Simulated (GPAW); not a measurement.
## CN in line between two Na chains: current against bias, fitted and tested on a withheld row

System: CN in line between two Na chains, 14 Na, 1 C and 1 N in the cell. Cell as run: a = 9.000, b = 9.000, c = 48.344 Å, angles 90.0, 90.0, 90.0°, 16 atoms. From the study “Ballistic transport through CN in line between two Na chains, from relaxation to T(E)”.

Method: GPAW LCAO, PAW setups; relaxation of the junction within the symmetry of its start, lead ends held; GPAW LCAO, PAW setups; Landauer transmission from Green's functions with principal layers (ASE), zero bias (GPAW 26.7.0). Settings shared by all rows: DZP basis, PBE, grid spacing 0.18 Å, smearing width 0.1 eV, energies (-2, 2, 0.025) eV, broadening 0.0001 eV, 1×1×2 SCF mesh, 9 k-points along the leads, period 13.2 Å, temperature 300 K. The leads kept an estimated spacing and the cell its length, so the junction may be under some tension or compression. The geometry comes from the orbital basis, which tends to overbind, and kept the symmetry of the start, so a structure of lower symmetry may lie lower. The run had no spin polarisation, so a magnetic state, which chains and small molecules with open shells often have, wasn't tested. The currents use the zero-bias T(E) throughout, which holds only while the bias is small against the distance to the nearest feature.

Current through one cell, from the zero-bias transmission. not self-consistent under bias; the bias window is split evenly.

Results; the value marked ? is withheld:

```
bias (V)  current (μA)
     0.1        0.0444
     0.2        0.0883
     0.5             ?
       1        0.3933
     1.5        0.5715
       2        0.7630
```

**Question.** What current should the row at bias = 0.5 V hold? Fit a suitable law to the other rows.

**Law.** With a transmission fixed at zero bias and a window split evenly, the current is odd in the bias: the first term is the conductance and the next ones follow the change of the transmission across the window. In symbols, I = c1 V + c3 V³ + c5 V⁵, with current in μA.

**Fit.** Least squares on 5 rows gives c1 = 0.419165, c3 = -0.027643 and c5 = 0.0045644.

```
bias (V)  computed      fit  computed − fit
     0.1    0.0444  0.04189         0.00251
     0.2    0.0883  0.08361         0.00469
       1    0.3933  0.39609        -0.00279
     1.5    0.5715  0.57011         0.00139
       2    0.7630  0.76325        -0.00025
```

In this fit the linear term is a conductance of 0.00541 G₀ (G₀ = 77.48 μS).

**Prediction.** At bias = 0.5 V the law predicts 0.20627 μA. The computed value is 0.2134 μA, 0.00713 above the prediction (3.5 % of it). The row lies between fitted rows, so this is an interpolation. The miss is 2.6 times the rms residual of the fit, 0.00276.

The run (GPAW, transmission, PBE, LCAO, Na14CN, 16 atoms, k-mesh 1×1×2, basis dzp, transverse mesh 1×1) took 2.9 min on 1 thread of Arm Neoverse V1, shared host.

[Logs are printed without paths, hosts, clocks, repeated set-up lines and the standing remarks that a program may print on its own settings, such as how far it seeks lower states.]

[Hosts, paths, dates, database ids (printed as entryN), source tags and the programs' standing remarks are cut or masked in the printed files.]
